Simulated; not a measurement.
# Pt-Al-Al-Pt stack of (100) layers: lattice stability ahead of a resistivity run, part 2 of 3

Question: is the lattice of Pt-Al-Al-Pt stack of (100) layers stable, and if so, what are its coupling constant and resistivity?

DFT PBEsol, scalar-relativistic, plane waves, PAW; PAW set soft_1.

So far: Set-up; Rough relaxation; Relaxation.

**4. Relaxing tightly for phonons**

Residual forces and stress shift phonon frequencies, so the cell is relaxed again, with tight thresholds and the mesh and smearing of this input.

The input, input.yaml:

```yaml
crystal:
  lattice:
    - [2.8074216551, 0.0, 0.0]
    - [0.0, 2.8074216551, 0.0]
    - [0.0, 0.0, 35.949999695]
  atoms:
    - { symbol: Pt, position: [0.0, 0.0, 0.1639086145] }
    - { symbol: Al, position: [0.5, 0.5, 0.206637917] }
    - { symbol: Al, position: [0.0, 0.0, 0.2683273165] }
    - { symbol: Pt, position: [0.5, 0.5, 0.311056619] }
  periodic: [true, true, false]
kpoints:
  mp_grid: { grid: [10, 10, 1] }
hamiltonian:
  xc: pbesol
  pseudopotentials: { kind: paw, paw: { folder: soft_1 }, xc_functional: pbe }
scf:
  occupations: { method: methfessel_paxton, width: 0.2 }
output:
  forces: true
  stress: true
  eigenvalues: true
relax:
  adjacent_minimum: "off"
  f_tol: 0.001
  max_steps: 60
  cell: { stress_2d_tol: 0.002 }
```

Started as:

```console
> dft run input.yaml --threads 4 --pin off --max-ram 12288MiB --backend cpu --events-out ev --progress --plain --runs-dir out
```

Numbers of over 12 decimals in the logs are rounded to 6 here.

Log:

```text
[the first part of the log is left out]
  E_ewald      = 57791.315159
  E_core_change = 0.612341  (= ΣΔE_core)
  E_smearing   = 0.002389  (= −TS)
  E_closure    = -0.000000  (closes the sum)
  Σ components = -25820.878106   (vs F -25820.878106, Δ=0.00e0)
--- Forces (eV/Å), atoms counted from 1 ---
  atom   1  Pt     0.00000000    -0.00000000     0.00006585
  atom   2  Al    -0.00000000     0.00000000    -0.00004170
  atom   3  Al    -0.00000000     0.00000000     0.00004170
  atom   4  Pt     0.00000000    -0.00000000    -0.00006585
[...]
P = ½ c Tr σ = 0.0007 N/m
--- Band table (eV; the first three rows and the last of 21) ---
[...]
° read free of the cell's end (the report's vacuum.weakly_bound_levels)
--- Relaxed structure (5 steps of the walk, 4 accepted, 1 SCFs on fresh bases) ---
[...]
cell:  # Å, volume = 283.3760 Å³
    - [2.807580, 0, 0.0]
    - [0, 2.807580, 0.0]
    - [0.0, 0.0, 35.949999695]
  atoms:
    - { symbol: Pt, position: [0, 0, 0.163870] }
    - { symbol: Al, position: [0.5, 0.5, 0.206559] }
    - { symbol: Al, position: [0, 0, 0.268406] }
    - { symbol: Pt, position: [0.5, 0.5, 0.311095] }
```

The job ended after 22 s (4 threads of Arm Neoverse V1, shared host; peak memory 0.64 GiB; 83 s of CPU time).

Little changed from the start: no atom moved by 0.005 Å and no cell edge by 0.1 %.

**5. Phonons by linear response: q 2×2×1, k 6×6×1**

Couplings are defined for a stable lattice alone, so phonons come first.

input.yaml, the sections that differ from step 4:

```yaml
crystal:
  lattice:
    - [2.8075795914, 0.0, 0.0]
    - [0.0, 2.8075795914, 0.0]
    - [0.0, 0.0, 35.949999695]
  atoms:
    - { symbol: Pt, position: [0.0, 0.0, 0.1638700482] }
    - { symbol: Al, position: [0.5, 0.5, 0.2065590802] }
    - { symbol: Al, position: [0.0, 0.0, 0.2684061533] }
    - { symbol: Pt, position: [0.5, 0.5, 0.3110951853] }
  periodic: [true, true, false]
kpoints:
  mp_grid: { grid: [6, 6, 1] }
output:
  eigenvalues: true
phonons:
  method: dfpt
  qmesh: [2, 2, 1]
  temperatures: { t_max: 1000, t_step: 50 }
  qpath:
    path: [[0.0, 0.0, 0.0], [0.0, 0.5, 0.0], [0.5, 0.5, 0.0], [0.0, 0.0, 0.0]]
    npoints: 10
# hamiltonian, scf: as in step 4
# relax: removed
```

Log:

```text
Warning: crystal.symmetry: narrowed to the stabiliser of the run's FFT grids — unitary ops 16 → 8. A phonons.method: dfpt run fills in the rows of the dynamical matrix that it does not solve by its symmetry operations, which is exact only for operations that map its FFT grids onto themselves: filled in by any other, the frequencies could depend on the order in which like atoms are typed, or, by more than the grids' own error, on where the crystal sits among the grids' points. Excluded: 8 operations. The run can therefore solve more perturbations, solve them on more k-points, or both, and cost more. [rest of the remark cut]
[...]
Crystal: 4 atoms, lattice volume = 283.376 Å³
Basis set: ecut = 420 eV, 5613 PW (Γ), exchange–correlation on 40×40×486 points (8 copies of the dense FFT grid, shifted against one another)
Bands: 26, of which v1, the nominal top of the filled ones, is band 21 counted from 1 (20 counted from 0)
Symmetry: 16 space group operations
k-points: 10 of 36 (irreducible under 8 space group operations)
[...]
SCF iter   1: F=—  HF=-25823.042987 eV  |F-HF|=—  |Δ(HF+E_count)|=         —  Δρ=4.28e-2  dr2=1.60e1  ethr=3.10e-3  ⟨swp⟩=12.8  Hψ=2146  notcnv=0
[...]
SCF iter  13: F=-25820.912793 eV  HF=-25820.912793 eV  |F-HF|=1.46e-11  |Δ(HF+E_count)|=  4.95e-10  S|Δr|=    0.00e0  Δρ=2.13e-8  dr2=1.35e-12  ethr=1.00e-12  ⟨swp⟩=17.6  Hψ=2434  notcnv=0
SCF 1 converged in 13 iterations: F = -25820.912793 eV  dr2 = 1.35e-12
[...]
phonons: the bands overlap, so this run is a metal and interpolates without the dipole-dipole term. If the crystal is really an insulator or semiconductor, its LO-TO splitting is missing
NSCF: frozen V_eff on 10 k-points
[...]
DFPT response loops at q = (0, 0, 0) (fractional): preconditioner auto → none (partly filled bands, converged f_vac=0.736); β = 0.50; Broyden in place of MSR1
[...]
SCF converged after 13 iterations
Stability not checked: this state was not tested for a lower state beside it, because cold or Methfessel-Paxton smearing, or corrected tetrahedra, fill the levels in a way that the test cannot read (fill_not_monotonic; see scf.lower_state_search)
Free energy (F): -25820.912793 eV
[...]
Internal energy: -25820.914167 eV  (E = F + TS)
E sigma→0 (E₀):  -25820.913137 eV
Entropy (-TS):   0.001374 eV (0.343 meV/atom)
Fermi energy:    -5.183886 eV
Step filling:    the computed levels leave a gap of 0.1963 eV = 1.0 smearing widths at the electron count; against every level under it full and every level over it empty, smearing changes F+E_penalty+E_count by +5.371 meV and its σ→0 estimate by +5.028 meV
[...]
--- Band table (eV; the first three rows and the last of 10) ---
  k-point 0: bands = [... 17 lower, -7.4293, -7.4293, -6.3611, -6.3607, -6.1484, -4.3730, -0.2933 (-0.3013°), -0.0710, ... 1 higher]
  k-point 1: bands = [... 17 lower, -7.3905, -7.3741, -6.8377, -6.8372, -5.2663, -3.4245, -1.8802, 0.1785, ... 1 higher]
  k-point 2: bands = [... 17 lower, -7.7476, -7.1628, -7.1555, -7.0953, -5.5127, -3.4994, -2.9120, -0.8744, ... 1 higher]
  k-point 9: bands = [... 17 lower, -5.3934, -5.0207, -5.0207, -4.0505, -4.0505, -3.3641, -3.3641, -0.9831, ... 1 higher]
  ° read free of the cell's end (the report's vacuum.weakly_bound_levels)
--- Phonons (Γ-DFPT): 8 representative perturbations + reference (Σ response iterations 40) ---
  ASR residual: 2.110e-5 → 0.000e0 eV/Å²; symmetrization residual: 2.061e-5 eV/Å²
  The last average, over the group as it would stand without the narrowing to the FFT grids, took up to 2.317e-6 eV/Å² of the zone centre's force constants
  ASR residual per site (eV/Å²): 1.61e-5 2.11e-5 1.95e-5 1.31e-5
  Γ frequencies (cm⁻¹): -11.79 -11.79 0.00 0.00 0.00 72.76 215.82 215.82 232.65 232.65 305.63 350.54
--- Phonons (arbitrary-q DFPT): 3 irreducible q on the 2×2×1 mesh ---
  q = [0.0000, 0.0000, 0.0000] (star 1, of the zone-centre solve; hermiticity 4.19e-6, symmetrization 3.24e-13, taken by the last average 2.36e-7): -11.79 -11.79 -0.00 -0.00 0.00 72.76 215.82 215.82 232.65 232.65 305.63 350.54
  q = [0.0000, -0.5000, 0.0000] (star 2, 12 solved perturbations on 16 of 36 k-point pairs; hermiticity 3.44e-7, symmetrization 2.57e-9, taken by the last average 1.34e-7): 93.10 93.10 94.29 94.29 120.38 120.38 209.03 209.03 283.22 283.22 396.92 396.92
  q = [-0.5000, -0.5000, 0.0000] (star 1, 8 solved perturbations in 104 linear systems a pass and spin channel, the states on 16 of 36 k-point pairs; hermiticity 5.35e-7, symmetrization 1.86e-9, taken by the last average 1.21e-7): 124.08 124.08 150.44 150.44 153.28 153.28 262.69 262.69 340.76 340.76 341.84 341.84
  sum rule: each row above includes the acoustic sum rule's correction from the zone centre's row sums; it moved no ω² by more than (0.46 cm⁻¹)²
  mesh force constants: q→R imaginary residual 1.79e-17; ASR residual 2.110e-5 → 0.000e0 eV/Å²; symmetrization residual 4.441e-15 eV/Å²
  interpolated dispersion: 31 rows × 12 modes
  density of states and harmonic sums: on the 22×22×1 q-mesh, interpolated from the force constants of a 2×2×1 supercell (no non-analytic term)
  largest difference from the sums on the solved wave vectors: F 2.65e-1 eV, S 3.64e-4 and C_V 9.90e-5 eV/K
  zero-point energy: 0.146035 eV/cell   skipped modes (ω ≤ 0): 13, of them read as no rigid motion or as one in doubt: 10 (9.504e-2 modes/cell left out, lowest -17.05 cm⁻¹)   left out of the sums: 8.44e-3 of the cell's modes: C_V's classical limit lies that fraction below 3 k_B per atom; for a crystal, a wire or a layer, F and S can be off by more, and a phonons.interpolated_qmesh denser along its periods is the remedy for the sampling
```

Elapsed: 2.1 min, on 4 threads; peak memory 1 GiB; 8 min of CPU time.

In the SCF lines HF is the Harris–Foulkes energy and dr2 the Hartree energy of the density residual, in eV; the loop may stop once dr2 is under the threshold and the program's other checks hold. Hψ counts applications of the Hamiltonian.

This step gave:

```
share of imaginary modes in the plain interpolation between solved wavevectors : 0.0087
highest frequency, solved or plainly interpolated                              : 396.9 cm⁻¹
```

Solved on the 2×2×1 mesh alone; all other wavevectors are interpolated. The phonon branches at the labelled points (cm⁻¹):

| point | branch 1 | branch 2 | branch 3 | branch 4 | branch 9 | branch 10 | branch 11 | branch 12 |
| --- | --- | --- | --- | --- | --- | --- | --- | --- |
| Γ | -12 | -12 | 0 | 0 | 233 | 233 | 306 | 350 |
| halfway | 39 | 62 | 64 | 67 | 284 | 311 | 329 | 331 |
| X | 93 | 93 | 94 | 94 | 283 | 283 | 397 | 397 |
| halfway | 104 | 104 | 130 | 130 | 289 | 289 | 370 | 370 |
| M | 124 | 124 | 150 | 150 | 341 | 341 | 342 | 342 |
| halfway | 62 | 74 | 111 | 112 | 300 | 307 | 309 | 315 |
| Γ | -12 | -12 | 0 | 0 | 233 | 233 | 306 | 350 |

Among the solved wavevectors the lowest mode, translations apart, is -11.8 cm⁻¹, imaginary.

**6. Phonons by linear response: q 2×2×1, k 8×8×1**

An imaginary mode on so few k-points may come from the sampling, so the phonons are repeated with another k mesh.

Changes to input.yaml since step 5:

```diff
@@ -12,3 +12,3 @@
 kpoints:
-  mp_grid: { grid: [6, 6, 1] }
+  mp_grid: { grid: [8, 8, 1] }
 hamiltonian:
```

The mesh is denser.

Log:

```text
[...]
Crystal: 4 atoms, lattice volume = 283.376 Å³
Basis set: ecut = 420 eV, 5613 PW (Γ), exchange–correlation on 40×40×486 points (8 copies of the dense FFT grid, shifted against one another)
Bands: 26, of which v1, the nominal top of the filled ones, is band 21 counted from 1 (20 counted from 0)
Symmetry: 16 space group operations
k-points: 15 of 64 (irreducible under 8 space group operations)
[...]
SCF iter   1: F=—  HF=-25822.926484 eV  |F-HF|=—  |Δ(HF+E_count)|=         —  Δρ=4.14e-2  dr2=1.46e1  ethr=3.10e-3  ⟨swp⟩=13.1  Hψ=3189  notcnv=0
[...]
SCF iter  12: F=-25820.903486 eV  HF=-25820.903486 eV  |F-HF|=1.35e-10  |Δ(HF+E_count)|=  4.15e-10  S|Δr|=    0.00e0  Δρ=1.79e-8  dr2=1.03e-12  ethr=1.00e-12  ⟨swp⟩=8.4  Hψ=2509  notcnv=0
SCF 1 converged in 12 iterations: F = -25820.903486 eV  dr2 = 1.03e-12
[...]
SCF converged after 12 iterations
[...]
an eigenvalue changed by more than its tolerance at an iteration that met the thresholds in force, so the SCF went on 1 time: the last check found none over its tolerance
Free energy (F): -25820.903486 eV
[...]
Internal energy: -25820.909073 eV  (E = F + TS)
E sigma→0 (E₀):  -25820.904883 eV
Entropy (-TS):   0.005586 eV (1.397 meV/atom)
Fermi energy:    -5.252192 eV
[...]
--- Band table (eV; the first three rows and the last of 15) ---
  k-point 0: bands = [... 17 lower, -7.1524, -7.1524, -6.0341, -6.0337, -5.9765, -4.1961, -0.2378 (-0.2487°), -0.0388, ... 1 higher]
  k-point 1: bands = [... 17 lower, -7.1341, -7.1162, -6.3262, -6.3257, -5.3767, -3.5939, -0.6907 (-0.6907°), 0.0413, ... 1 higher]
  k-point 2: bands = [... 17 lower, -7.1221, -7.1142, -6.8594, -6.8562, -4.6116, -3.3138, -2.6046, -0.0299, ... 1 higher]
  k-point 14: bands = [... 17 lower, -5.1814, -4.6803, -4.6803, -3.8442, -3.8442, -3.1223, -3.1223, -0.7412, ... 1 higher]
  ° read free of the cell's end (the report's vacuum.weakly_bound_levels)
[...]
ASR residual: 5.111e-5 → 0.000e0 eV/Å²; symmetrization residual: 1.759e-5 eV/Å²
[...]
ASR residual per site (eV/Å²): 4.84e-5 2.19e-5 2.17e-5 5.11e-5
[...]
--- Phonons (arbitrary-q DFPT): 3 irreducible q on the 2×2×1 mesh ---
[...]
interpolated dispersion: 31 rows × 12 modes
[...]
```

Elapsed: 2.9 min, on 4 threads; peak memory 1.1 GiB; 11 min of CPU time.

This step gave:

```
share of imaginary modes in the plain interpolation between solved wavevectors : 0.0144
highest frequency, solved or plainly interpolated                              : 386.5 cm⁻¹
```

Solved on the 2×2×1 mesh alone; all other wavevectors are interpolated. The phonon branches at the labelled points (cm⁻¹):

| point | branch 1 | branch 2 | branch 3 | branch 4 | branch 9 | branch 10 | branch 11 | branch 12 |
| --- | --- | --- | --- | --- | --- | --- | --- | --- |
| Γ | 0 | 0 | 0 | 10 | 233 | 233 | 303 | 370 |
| halfway | 21 | 61 | 62 | 68 | 279 | 311 | 323 | 332 |
| X | 90 | 90 | 90 | 90 | 276 | 276 | 386 | 386 |
| halfway | 101 | 101 | 129 | 129 | 292 | 292 | 369 | 369 |
| M | 122 | 122 | 148 | 148 | 342 | 342 | 357 | 357 |
| halfway | 51 | 75 | 110 | 111 | 304 | 307 | 309 | 310 |
| Γ | 0 | 0 | 0 | 10 | 233 | 233 | 303 | 370 |

The modes has structure finer than the step of the table below, so its rows give means over 10 cm⁻¹, whole bins alone (the curve runs from -35.1 to 408 cm⁻¹). Peaks (cm⁻¹: height): Al 123.7: 0.00753, 224.0: 0.0267, 276.9: 0.0607, 354.9: 0.0426; Pt -21.1: 0.0118, 90.3: 0.0697, 123.7: 0.0831.

Phonopy on the run's constants, 21x21x1 mesh, Gaussian sigma 3.2 cm⁻¹. Table of modes by wavenumber; means over each step; values in 1/cm⁻¹/cell:

| wavenumber (cm⁻¹) | Al | Pt |
| --- | --- | --- |
| -30 | 3.7e-4 | 0.00234 |
| -20 | 0.00155 | 0.00992 |
| -10 | 3.9e-4 | 0.00262 |
| 0 | 8.3e-5 | 6.2e-4 |
| 10 | 5.5e-4 | 0.00369 |
| 20 | 9.5e-4 | 0.00659 |
| 30 | 0.00126 | 0.00962 |
| 40 | 0.00141 | 0.0109 |
| 50 | 0.00204 | 0.0175 |
| 60 | 0.00295 | 0.0275 |
| 70 | 0.00422 | 0.0473 |
| 80 | 0.00365 | 0.0529 |
| 90 | 0.00323 | 0.0652 |
| 100 | 0.00227 | 0.0527 |
| 110 | 0.00216 | 0.0535 |
| 120 | 0.00566 | 0.0749 |
| 130 | 0.00473 | 0.0609 |
| 140 | 0.00227 | 0.0418 |
| 150 | 8.6e-4 | 0.0185 |
| 160 | 2.0e-5 | 5.0e-4 |
| 170 | 0 | 0 |
| 180 | 0 | 0 |
| 190 | 2.4e-6 | 0 |
| 200 | 0.00205 | 4.9e-5 |
| 210 | 0.0197 | 8.8e-4 |
| 220 | 0.0250 | 0.00162 |
| 230 | 0.0259 | 0.00186 |
| 240 | 0.0229 | 0.00137 |
| 250 | 0.0207 | 0.00130 |
| 260 | 0.0410 | 0.00216 |
| 270 | 0.0573 | 0.00580 |
| 280 | 0.0504 | 0.00639 |
| 290 | 0.0327 | 0.00364 |
| 300 | 0.0358 | 0.00368 |
| 310 | 0.0263 | 0.00206 |
| 320 | 0.0267 | 0.00172 |
| 330 | 0.0283 | 0.00154 |
| 340 | 0.0291 | 0.00151 |
| 350 | 0.0338 | 0.00156 |
| 360 | 0.0347 | 0.00152 |
| 370 | 0.0245 | 0.00104 |
| 380 | 0.0183 | 7.3e-4 |
| 390 | 0.00438 | 1.8e-4 |
| 400 | 1.8e-5 | 8.5e-7 |

No LO-TO term; unit eigenvectors of the mass-weighted matrix. Modes at Γ, with each element's share of the kinetic energy:

| mode | frequency (cm⁻¹) | symmetry | Pt % | Al % |
| --- | --- | --- | --- | --- |
| 1 | 0.0 | unnamed | 88 | 12 |
| 2 | 0.0 | unnamed | 88 | 12 |
| 3 | 0.0 | unnamed | 88 | 12 |
| 4 | 10.1 | Eg | 90 | 10 |
| 5 | 10.1 | Eg | 90 | 10 |
| 6 | 75.9 | A1g | 95 | 5 |
| 7 | 215.5 | Eu | 12 | 88 |
| 8 | 215.5 | Eu | 12 | 88 |
| 9 | 232.8 | Eg | 10 | 90 |
| 10 | 232.8 | Eg | 10 | 90 |
| 11 | 302.9 | A2u | 12 | 88 |
| 12 | 369.6 | A1g | 5 | 95 |

Displacements in mode 6 (75.9 cm⁻¹), the largest set to 1:
```
Pt1  0.00  0.00 -1.00
Al2  0.00  0.00 -0.63
Al3  0.00  0.00  0.63
Pt4  0.00  0.00  1.00
```

Displacements in mode 12 (369.6 cm⁻¹), the largest set to 1:
```
Pt1  0.00  0.00 -0.09
Al2  0.00  0.00  1.00
Al3  0.00  0.00 -1.00
Pt4  0.00  0.00  0.09
```

Among the solved wavevectors the lowest mode, translations apart, is 10.1 cm⁻¹, so these are real on this k mesh.

[end of part 2 of 3]

[Logs are printed without paths, hosts, clocks, repeated set-up lines and the standing remarks that a program may print on its own settings, such as how far it seeks lower states.]

[Hosts, paths, dates, database ids (printed as entryN), source tags and the programs' standing remarks are cut or masked in the printed files.]
